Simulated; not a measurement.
# 3-layer 1T-PbSTe (AA) in a perpendicular field

What dipole does a perpendicular field induce in the 3-layer 1T-PbSTe (AA)? A positive field points along +c.

Method: plane-wave DFT, PBE-D3(BJ), built-in PAW, in the first sound run; inputs show where later runs differ.

## (1) Starting point

The cell holds 9 atoms: 3 Te, 3 Pb and 3 S. Its edges and angles: a = 3.646 Å, b = 3.646 Å, c = 60.598 Å, α = 90.0°, β = 90.0°, γ = 120.0°. Regions: layer 1: 1T-PbSTe, 3 atoms (1 Te, 1 Pb and 1 S); layer 2: 1T-PbSTe, 3 atoms (1 Te, 1 Pb and 1 S); layer 3: 1T-PbSTe, 3 atoms (1 Te, 1 Pb and 1 S). Vacuum lies along c.

## (2) Relaxation

The starting cell is a guess, so the in-plane lattice and the atoms are relaxed first, with the slab cut off from its images along the normal.

The input, input.yaml:

```yaml
crystal:
  lattice:
    - [3.645692, 0.0, 0.0]
    - [-1.822846, 3.1572618864, 0.0]
    - [0.0, 0.0, 60.5981946253]
  atoms:
    - { symbol: Te, position: [0.6666666667, 0.3333333333, 0.377899047] }
    - { symbol: Pb, position: [0.0, 0.0, 0.4061723707] }
    - { symbol: S, position: [0.3333333333, 0.6666666667, 0.4246451846] }
    - { symbol: Te, position: [0.6666666667, 0.3333333333, 0.4766269312] }
    - { symbol: Pb, position: [0.0, 0.0, 0.5049002549] }
    - { symbol: S, position: [0.3333333333, 0.6666666667, 0.5233730688] }
    - { symbol: Te, position: [0.6666666667, 0.3333333333, 0.5753548154] }
    - { symbol: Pb, position: [0.0, 0.0, 0.6036281391] }
    - { symbol: S, position: [0.3333333333, 0.6666666667, 0.622100953] }
  periodic: [true, true, false]
kpoints:
  mp_grid: { grid: [12, 12, 1] }
hamiltonian:
  xc: pbe
  dispersion: d3bj
scf:
  occupations: { method: fermi_dirac, width: 0.05 }
  convergence: { dr2_threshold: 1.0e-09 }
relax:
  f_tol: 0.004
  max_steps: 90
  cell: {}
output:
  write_potential: true
  write_density: true
  volumetric_format: npy
```

Run with:

```sh
> dft run input.yaml --threads 4 --pin off --max-ram 12288MiB --backend cpu --events-out ev --progress --plain --runs-dir out
```

Numbers of over 12 decimals in the logs are rounded to 6 here.

The log of the run:

```text
Warning: relax.cell: scf.convergence.dr2_threshold = 1e-9 eV is looser than the 1.46353253348e-10 eV advised for a relaxation that steers and ends on the stress (1e-10 eV for each atom of the cell: 9, times the square of relax.cell.stress_2d_tol = 0.05 N/m over 24.8 Å (the atoms' height at the walk's start and 5 Å past either face), 2.016e-2 GPa, over a crystal's default 0.05). What an SCF threshold leaves in a stress goes as its square root, and in the free energy as the threshold itself, and one threshold admits the most on a small cell: [figures from the program's tests cut] Set scf.convergence.dr2_threshold to 1.46353253348e-10 eV or tighter. [rest of the remark cut]
Engine: dft, x86_64-unknown-linux-gnu
Pseudopotentials: kind: paw
Pseudopotential: Te, paw, valence charge 16, recommended cutoff 420 eV (normal), Te.paw
Pseudopotential: Pb, paw, valence charge 14, recommended cutoff 420 eV (normal), Pb.paw
Pseudopotential: S, paw, valence charge 6, recommended cutoff 420 eV (normal), S.paw
Functional definition: PBE
  parameter kappa = 0.804
  parameter beta = 0.066725
  exchange = pbe_x(kappa = kappa, mu = beta*pi^2/3)
  correlation = pbe_c(beta = beta)
Crystal: 9 atoms, lattice volume = 697.510 Å³
Basis set: ecut = 420 eV, 13439 PW (Γ), exchange–correlation on 50×50×864 points (8 copies of the dense FFT grid, shifted against one another)
Bands: 65, of which v1, the nominal top of the filled ones, is band 54 counted from 1 (53 counted from 0)
Symmetry: 6 space group operations
Space group: P3m1 (ITA 156), of the structure as read, at distance tolerance 8.9e-5 Å
k-points: 19 of 144 (time reversal used)
Non-local potential: Te, projectors of the file, l = 0: 2, l = 1: 2, l = 2: 2, l = 3: 2
Non-local potential: Pb, projectors of the file, l = 0: 2, l = 1: 2, l = 2: 2, l = 3: 2
Non-local potential: S, projectors of the file, l = 0: 2, l = 1: 2, l = 2: 2
PAW form: soft (Blöchl's): semilocal exchange-correlation on the pseudo side does not see the compensation charge
PAW one-centre angular grid: Te, 590 points (default); XC on 64 Gauss nodes
PAW one-centre angular grid: Pb, 590 points (default); XC on 64 Gauss nodes
PAW one-centre angular grid: S, 110 points (default); XC on 64 Gauss nodes
Initial density: superposition of atomic densities (neutral atoms: chi_scale 0, normalization atom), corrected by the library's trained network
Initial wavefunctions: pseudopotential atomic-orbital guess
Functional: x = pbe(κ = 0.804, μ = 0.219515), c = pbe(β = 0.066725)
SCF iter   1: F=—  HF=-59359.250368 eV  |F-HF|=—  |Δ(HF+E_count)|=         —  Δρ=2.82e-3  dr2=6.69e0  ethr=1.77e-3  ⟨swp⟩=19.0  Hψ=10225  notcnv=0  defer=20
preconditioner: auto → LDOS  [metal: Δε(μ)=0.051 eV  Ē_g=14.367 eV  σ=0.050 eV  W_gap=0.24  n_scr=56 (ndim 8)  ℏωp=12.4 eV  f_vac=0.694  D(μ)=3.36/eV (n_scr^D=18)  β→1.0]
SCF iter   2: F=—  HF=-59359.182149 eV  |F-HF|=—  |Δ(HF+E_count)|=   6.82e-2  Δρ=5.38e-4  dr2=4.88e-2  ethr=1.77e-3  ⟨swp⟩=2.5  Hψ=1508  notcnv=0  defer=36
SCF iter   3: F=—  HF=-59359.180967 eV  |F-HF|=—  |Δ(HF+E_count)|=   1.18e-3  Δρ=1.58e-4  dr2=1.29e-3  ethr=4.52e-5  ⟨swp⟩=3.5  Hψ=2102  notcnv=0  defer=44
SCF iter   4: F=—  HF=-59359.181267 eV  |F-HF|=—  |Δ(HF+E_count)|=   3.00e-4  Δρ=6.64e-5  dr2=3.30e-5  ethr=1.19e-6  ⟨swp⟩=3.2  Hψ=2728  notcnv=0  defer=44
SCF iter   5: F=—  HF=-59359.181276 eV  |F-HF|=—  |Δ(HF+E_count)|=   9.14e-6  Δρ=3.26e-5  dr2=8.22e-6  ethr=3.06e-8  ⟨swp⟩=3.6  Hψ=3005  notcnv=0  defer=44
SCF iter   6: F=—  HF=-59359.181467 eV  |F-HF|=—  |Δ(HF+E_count)|=   1.91e-4  Δρ=8.25e-6  dr2=1.05e-6  ethr=7.61e-9  ⟨swp⟩=2.9  Hψ=2746  notcnv=0  defer=44
SCF iter   7: F=—  HF=-59359.181467 eV  |F-HF|=—  |Δ(HF+E_count)|=   1.35e-7  Δρ=2.75e-6  dr2=1.09e-7  ethr=9.76e-10  ⟨swp⟩=3.3  Hψ=2486  notcnv=0  defer=44
SCF iter   8: F=—  HF=-59359.181467 eV  |F-HF|=—  |Δ(HF+E_count)|=   6.73e-8  Δρ=1.18e-6  dr2=1.47e-8  ethr=1.01e-10  ⟨swp⟩=3.2  Hψ=2606  notcnv=0  defer=44
SCF iter   9: F=—  HF=-59359.181467 eV  |F-HF|=—  |Δ(HF+E_count)|=   3.30e-9  Δρ=2.66e-7  dr2=1.59e-9  ethr=1.37e-11  ⟨swp⟩=3.0  Hψ=2593  notcnv=0  defer=44
SCF iter  10: F=-59359.181467 eV  HF=-59359.181467 eV  |F-HF|=6.91e-10  |Δ(HF+E_count)|=   3.46e-9  Δρ=1.03e-7  dr2=1.59e-10  ethr=1.00e-12  ⟨swp⟩=12.4  Hψ=10006  notcnv=0
SCF 1 converged in 10 iterations: F = -59359.181467 eV  dr2 = 1.59e-10
  greatest PAW one-centre occupation: 0.998 electrons in one spin orbital (limit 2), on the Te atom at site 6 (counted from 0), in its partial waves of l = 2
relax step   1: F+E_penalty+E_count = -59359.18146728 eV  Δ(F+E_penalty+E_count) = +0.000e0 eV  max|allowed force component| = 6.012e0 eV/Å  Δτ_max = 0.0000 Å  P = +66.149 N/m  Ω = 697.510 Å³  fix = [c, alpha, beta]  reactions: c +0.000 N/m  (10 SCF iters, accepted)
Crystal: 9 atoms, lattice volume = 725.828 Å³
Basis set: ecut = 420 eV, 14291 PW (Γ), exchange–correlation on 50×50×864 points (8 copies of the dense FFT grid, shifted against one another)
Initial density: handed on by an earlier stage of this run
Initial wavefunctions: those handed on with the density
iter 1 solved again at ethr=3.86e-4 eV; its pass at ethr=3.10e-3 eV (dr2=4.17e-1 eV) is discarded
SCF iter   1: F=—  HF=-59365.077556 eV  |F-HF|=—  |Δ(HF+E_count)|=         —  Δρ=5.83e-3  dr2=4.13e-1  ethr=3.86e-4  ⟨swp⟩=4.6  Hψ=8842  notcnv=0  defer=2
preconditioner: auto → LDOS  [metal: Δε(μ)=0.041 eV  Ē_g=13.710 eV  σ=0.050 eV  W_gap=0.20  n_scr=80 (ndim 8)  ℏωp=12.2 eV  f_vac=0.688  D(μ)=4.14/eV (n_scr^D=18)  β→1.0]
SCF iter   2: F=—  HF=-59365.039058 eV  |F-HF|=—  |Δ(HF+E_count)|=   3.85e-2  Δρ=2.93e-3  dr2=1.30e-1  ethr=3.83e-4  ⟨swp⟩=5.9  Hψ=2886  notcnv=0  defer=5
SCF iter   3: F=—  HF=-59365.008722 eV  |F-HF|=—  |Δ(HF+E_count)|=   3.03e-2  Δρ=9.07e-4  dr2=1.63e-2  ethr=1.20e-4  ⟨swp⟩=4.1  Hψ=2846  notcnv=0  defer=14
SCF iter   4: F=—  HF=-59365.005799 eV  |F-HF|=—  |Δ(HF+E_count)|=   2.92e-3  Δρ=1.83e-4  dr2=6.49e-4  ethr=1.51e-5  ⟨swp⟩=3.2  Hψ=2373  notcnv=0  defer=15
SCF iter   5: F=—  HF=-59365.005755 eV  |F-HF|=—  |Δ(HF+E_count)|=   4.40e-5  Δρ=4.71e-5  dr2=3.71e-5  ethr=6.01e-7  ⟨swp⟩=3.4  Hψ=2617  notcnv=0  defer=15
SCF iter   6: F=—  HF=-59365.005756 eV  |F-HF|=—  |Δ(HF+E_count)|=   1.53e-6  Δρ=2.02e-5  dr2=6.61e-6  ethr=3.44e-8  ⟨swp⟩=3.1  Hψ=2678  notcnv=0  defer=15
SCF iter   7: F=—  HF=-59365.005948 eV  |F-HF|=—  |Δ(HF+E_count)|=   1.92e-4  Δρ=5.65e-6  dr2=1.97e-7  ethr=6.12e-9  ⟨swp⟩=2.9  Hψ=2541  notcnv=0  defer=15
[...]
relax step   9: F+E_penalty+E_count = -59368.04246891 eV  Δ(F+E_penalty+E_count) = -9.209e-3 eV  max|allowed force component| = 1.068e-1 eV/Å  Δτ_max = 0.1400 Å  P = -0.148 N/m  Ω = 752.887 Å³  energy of the carried Pulay correction = -2.675e-3 eV  fix = [c, alpha, beta]  reactions: c -0.000 N/m  (10 SCF iters, accepted)
relax step  10: F+E_penalty+E_count = -59368.04579574 eV  Δ(F+E_penalty+E_count) = -3.327e-3 eV  max|allowed force component| = 2.109e-2 eV/Å  Δτ_max = 0.0796 Å  P = -0.066 N/m  Ω = 748.648 Å³  energy of the carried Pulay correction = -2.477e-3 eV  fix = [c, alpha, beta]  reactions: c -0.000 N/m  (9 SCF iters, accepted)
relax step  11: F+E_penalty+E_count = -59368.04604901 eV  Δ(F+E_penalty+E_count) = -2.533e-4 eV  max|allowed force component| = 5.652e-3 eV/Å  Δτ_max = 0.0105 Å  P = +0.008 N/m  Ω = 747.425 Å³  energy of the carried Pulay correction = -2.420e-3 eV  fix = [c, alpha, beta]  reactions: c +0.000 N/m  (8 SCF iters, accepted)
relax step  12: F+E_penalty+E_count = -59368.04606009 eV  Δ(F+E_penalty+E_count) = -1.108e-5 eV  max|allowed force component| = 1.606e-3 eV/Å  Δτ_max = 0.0020 Å  P = -0.001 N/m  Ω = 747.442 Å³  energy of the carried Pulay correction = -2.421e-3 eV  fix = [c, alpha, beta]  reactions: c -0.000 N/m  (8 SCF iters, accepted)
Basis set: ecut = 420 eV, 14711 PW (Γ), exchange–correlation on 54×54×864 points (8 copies of the dense FFT grid, shifted against one another)
Initial wavefunctions: pseudopotential atomic-orbital guess (no wavefunctions were taken with the density)
iter 1 solved again at ethr=2.23e-6 eV; its pass at ethr=3.10e-3 eV (dr2=2.41e-3 eV) is discarded
SCF iter   1: F=—  HF=-59368.043937 eV  |F-HF|=—  |Δ(HF+E_count)|=         —  Δρ=1.43e-4  dr2=5.97e-6  ethr=2.23e-6  ⟨swp⟩=4.9  Hψ=11568  notcnv=0
eigensolver tolerance schedule: the retry pair's looser diagonalisation over-reported the residual by 402.32 of it (diagonalisation noise at 0.41 of the residual, at the tolerance the schedule requests for it); recorded, not acted on — ethr = c·dr2/N_el stays at c = 1.0e-1
preconditioner: auto → LDOS  [metal: Δε(μ)=0.029 eV  Ē_g=12.483 eV  σ=0.050 eV  W_gap=0.15  n_scr=92 (ndim 8)  ℏωp=12.0 eV  f_vac=0.659  D(μ)=6.91/eV (n_scr^D=24)  β→1.0]
SCF iter   2: F=—  HF=-59368.048079 eV  |F-HF|=—  |Δ(HF+E_count)|=   4.14e-3  Δρ=1.32e-5  dr2=1.13e-6  ethr=5.53e-9  ⟨swp⟩=4.8  Hψ=3950  notcnv=0
SCF iter   3: F=—  HF=-59368.048069 eV  |F-HF|=—  |Δ(HF+E_count)|=   1.04e-5  Δρ=4.65e-6  dr2=1.18e-7  ethr=1.04e-9  ⟨swp⟩=2.6  Hψ=2445  notcnv=0
SCF iter   4: F=—  HF=-59368.048078 eV  |F-HF|=—  |Δ(HF+E_count)|=   9.02e-6  Δρ=8.50e-7  dr2=1.27e-8  ethr=1.09e-10  ⟨swp⟩=3.7  Hψ=3259  notcnv=0
SCF iter   5: F=—  HF=-59368.048078 eV  |F-HF|=—  |Δ(HF+E_count)|=   8.05e-7  Δρ=3.70e-7  dr2=3.01e-9  ethr=1.18e-11  ⟨swp⟩=2.3  Hψ=2149  notcnv=0
SCF iter   6: F=-59368.048078 eV  HF=-59368.048078 eV  |F-HF|=2.28e-9  |Δ(HF+E_count)|=   4.27e-8  Δρ=6.45e-8  dr2=6.70e-11  ethr=1.00e-12  ⟨swp⟩=18.3  Hψ=11035  notcnv=0
SCF 13 converged in 6 iterations: F = -59368.048078 eV  dr2 = 6.70e-11
relax step  13: F+E_penalty+E_count = -59368.04807846 eV  Δ(F+E_penalty+E_count) = -2.018e-3 eV  max|allowed force component| = 1.677e-3 eV/Å  Δτ_max = 0.0000 Å  P = -0.013 N/m  Ω = 747.442 Å³  fix = [c, alpha, beta]  reactions: c -0.000 N/m  stress off target by 1.25e-2 N/m on what of the cell is left free  SCF on the basis re-selected at this cell (its energy is not comparable with the rows above)  (6 SCF iters)
basis re-selected at this cell: Δ(F+E_penalty+E_count) = -2.018e-3 eV, ΔP = -0.011 N/m vs the last step (what re-selecting the basis moved, of the pressure what is left beyond the Pulay correction that the steps carried, after the strain that the cell walked since its last selection, with what the two solves' SCF thresholds leave and, on support functions, any second-order correction that the steps lacked; it is no measure of the basis error at this ecutwfc). The dense FFT grid was sized anew with the basis: this SCF ran on 27×27×432 points, the steps before it on 25×25×432, so part of this shift can come from that change (see relax.cell in the input reference). [rest of the remark cut]
WARN: The output density's exchange-correlation potential varies sharply where the density is thin. Do not read a vacuum level from v_tot or v_xc, or from such a field of the output density. On a cell that repeats whose density bears no net charge and no dipole along the vacuum's axis use v_es (v_loc + v_h of the components); under efield.dipole_correction with no amplitude use v_es + v_field, which holds any externa [...]
SCF converged after 6 iterations
Free energy (F): -59368.048078 eV
Harris-Foulkes:  -59368.048078 eV  (|F-HF|=2.28e-9)
Internal energy: -59367.992271 eV  (E = F + TS)
E sigma→0 (E₀):  -59368.020175 eV
Entropy (-TS):   -0.055808 eV (-6.201 meV/atom)
Fermi energy:    -5.561415 eV
--- Per-component energies (eV) ---
  E_band       = -2457.832077
  E_kinetic    = 1723.527543
  E_local      = -759618.980974  (includes V_loc(G=0)·N_el)
  E_nonlocal   = 206.625460
  E_hartree    = 379179.289675
  E_xc         = -1323.060372
  E_vxc        = -967.486287  (∫ρ·V_xc dr)
  E_paw        = -47005.446562  (= ΣΔE_a)
  E_vpaw       = -2160.099643  (= ΣTr[D̂ρ^β])
  E_aug_tail   = -0.000366  (compensation charges beyond the density's cutoff)
  E_ewald      = 367473.273802
  E_disp       = -3.220476  (pairwise vdW)
  E_smearing   = -0.055808  (= −TS)
  E_closure    = 0.000000  (closes the sum)
  Σ components = -59368.048078   (vs F -59368.048078, Δ=0.00e0)
--- Forces (eV/Å), atoms counted from 1 ---
  atom   1  Te    -0.00000000    -0.00000000    -0.00026646
  atom   2  Pb     0.00000000     0.00000000     0.00024566
  atom   3  S      0.00000000    -0.00000000    -0.00005230
  atom   4  Te    -0.00000000     0.00000000    -0.00092816
  atom   5  Pb     0.00000000     0.00000000     0.00167657
  atom   6  S      0.00000000    -0.00000000    -0.00015643
  atom   7  Te     0.00000000     0.00000000    -0.00058179
  atom   8  Pb     0.00000000     0.00000000     0.00025620
  atom   9  S     -0.00000000    -0.00000000    -0.00019378
  max |Σ_I F_I| component: 4.94e-7 eV/Å
--- 2D stress c σ (N/m, compression-positive) ---
       -0.012501       0.000000       0.000000
        0.000000      -0.012501       0.000000
        0.000000       0.000000      -0.000000
  P = ½ c Tr σ = -0.0125 N/m
--- Band table (eV; the first three rows and the last of 19) ---
  k-point 0: bands = [... 50 lower, -4.6475, -4.6475, -4.5018, -4.5018, -4.2856, -4.2856, -4.2138, -2.4531, ... 7 higher]
  k-point 1: bands = [... 50 lower, -5.0086, -4.8996, -4.7466, -4.5867, -4.5720, -4.4036, -4.1759, -2.1626, ... 7 higher]
  k-point 2: bands = [... 50 lower, -5.7933, -5.1236, -5.0151, -5.0102, -4.7698, -4.6681, -4.5325, -2.2697, ... 7 higher]
  k-point 18: bands = [... 50 lower, -7.3143, -7.2837, -6.6978, -6.5276, -6.4095, -5.8242, -5.7082, -3.3143, ... 7 higher]
  the weakly bound empty levels are not read free of the cell's end (no_gap_told)
--- Relaxed structure (12 steps of the walk, 12 accepted, 1 SCFs on fresh bases) ---
  F+E_penalty+E_count = -59368.04807846 eV   max|allowed force component| = 1.677e-3 eV/Å   (the final SCF, on the basis selected at the relaxed cell)
  cell:  # Å, volume = 747.4420 Å³
    - [3.773928, 0, 0]
    - [-1.886964, 3.268317, 0]
    - [0, 0, 60.5981946253]
  atoms:
    - { symbol: Te, position: [0.666667, 0.333333, 0.359696] }
    - { symbol: Pb, position: [-1.1846941193361371e-17, 0, 0.399753] }
    - { symbol: S, position: [0.333333, 0.666667, 0.427529] }
    - { symbol: Te, position: [0.666667, 0.333333, 0.465124] }
    - { symbol: Pb, position: [7.935302922917489e-19, 0, 0.505330] }
    - { symbol: S, position: [0.333333, 0.666667, 0.533665] }
    - { symbol: Te, position: [0.666667, 0.333333, 0.569898] }
    - { symbol: Pb, position: [1.9340644463544252e-17, 0, 0.614109] }
    - { symbol: S, position: [0.333333, 0.666667, 0.639597] }
```

Run time: 3.7 min. Hardware: 4 threads of Intel Xeon Platinum 8488C (Sapphire Rapids), shared host; peak memory 2 GiB.

Step by step:

```
step  energy less that of the first step (eV)  largest force component (eV/Å)  volume (Å³)
   1                                   0.0000                          6.0125       697.51
   2                                  -5.8245                          3.1309       725.83
   3                                  -7.9495                          1.1631       741.87
   4                                  -8.6390                          0.5965       771.28
   5                                  -8.7727                          0.4879       777.23
   6                                  -8.8270                          0.2284       779.53
   7                                  -8.8430                          0.1104       775.80
   8                                  -8.8518                          0.0848       768.24
   9                                  -8.8610                          0.1068       752.89
  10                                  -8.8643                          0.0211       748.65
  11                                  -8.8646                          0.0057       747.42
  12                                  -8.8646                          0.0016       747.44
 13*                                  -8.8666                          0.0017       747.44
```

Relaxation steps marked * repeat the geometry before them on a plane-wave basis chosen anew for their cell, so energy and pressure can jump there.

Forces are held to the 6 operations that the run works with; a distortion that breaks them can't arise in this run.

```csv
cell as run,before,after,change
a (Å),3.646,3.774,+3.5 %
b (Å),3.646,3.774,+3.5 %
```

The atoms that moved most (Å, along periodic axes as changes of fractional coordinates times the final cell, across vacuum about the mean position):

| atom | dx | dy | dz | length |
| --- | --- | --- | --- | --- |
| Te1 | 0.000 | 0.000 | -1.103 | 1.103 |
| S9 | 0.000 | 0.000 | 1.060 | 1.060 |
| Te4 | 0.000 | 0.000 | -0.697 | 0.697 |
| Pb8 | 0.000 | 0.000 | 0.635 | 0.635 |
| S6 | 0.000 | 0.000 | 0.624 | 0.624 |
| Pb2 | 0.000 | 0.000 | -0.389 | 0.389 |
| Te7 | 0.000 | 0.000 | -0.331 | 0.331 |
| S3 | 0.000 | 0.000 | 0.175 | 0.175 |

Final coordinates:

```cif
data_structure
_symmetry_space_group_name_H-M 'P 1'
_symmetry_Int_Tables_number 1
_cell_length_a 3.7739
_cell_length_b 3.7739
_cell_length_c 60.5982
_cell_angle_alpha 90.000
_cell_angle_beta 90.000
_cell_angle_gamma 120.000
_cell_volume 747.44
loop_
_atom_site_label
_atom_site_type_symbol
_atom_site_fract_x
_atom_site_fract_y
_atom_site_fract_z
_atom_site_occupancy
Te1 Te 0.66667 0.33333 0.35970 1
Pb2 Pb 0.00000 0.00000 0.39975 1
S3 S 0.33333 0.66667 0.42753 1
Te4 Te 0.66667 0.33333 0.46512 1
Pb5 Pb 0.00000 0.00000 0.50533 1
S6 S 0.33333 0.66667 0.53367 1
Te7 Te 0.66667 0.33333 0.56990 1
Pb8 Pb 0.00000 0.00000 0.61411 1
S9 S 0.33333 0.66667 0.63960 1
```

Numbers from this step:

- energy at zero smearing: -59368.0202 eV

The lattice constant a goes from 3.646 to 3.774 Å.

(Continued in part 2 of 4.)

[Logs are printed without paths, hosts, clocks, repeated set-up lines and the standing remarks that a program may print on its own settings, such as how far it seeks lower states.]

[Hosts, paths, dates, database ids (printed as entryN), source tags and the programs' standing remarks are cut or masked in the printed files.]

[Maps of the electrostatic potential energy from the program leave out the sawtooth potential of an applied field or a dipole correction, so their vacuum need not be flat; planar profiles and work functions include it.]
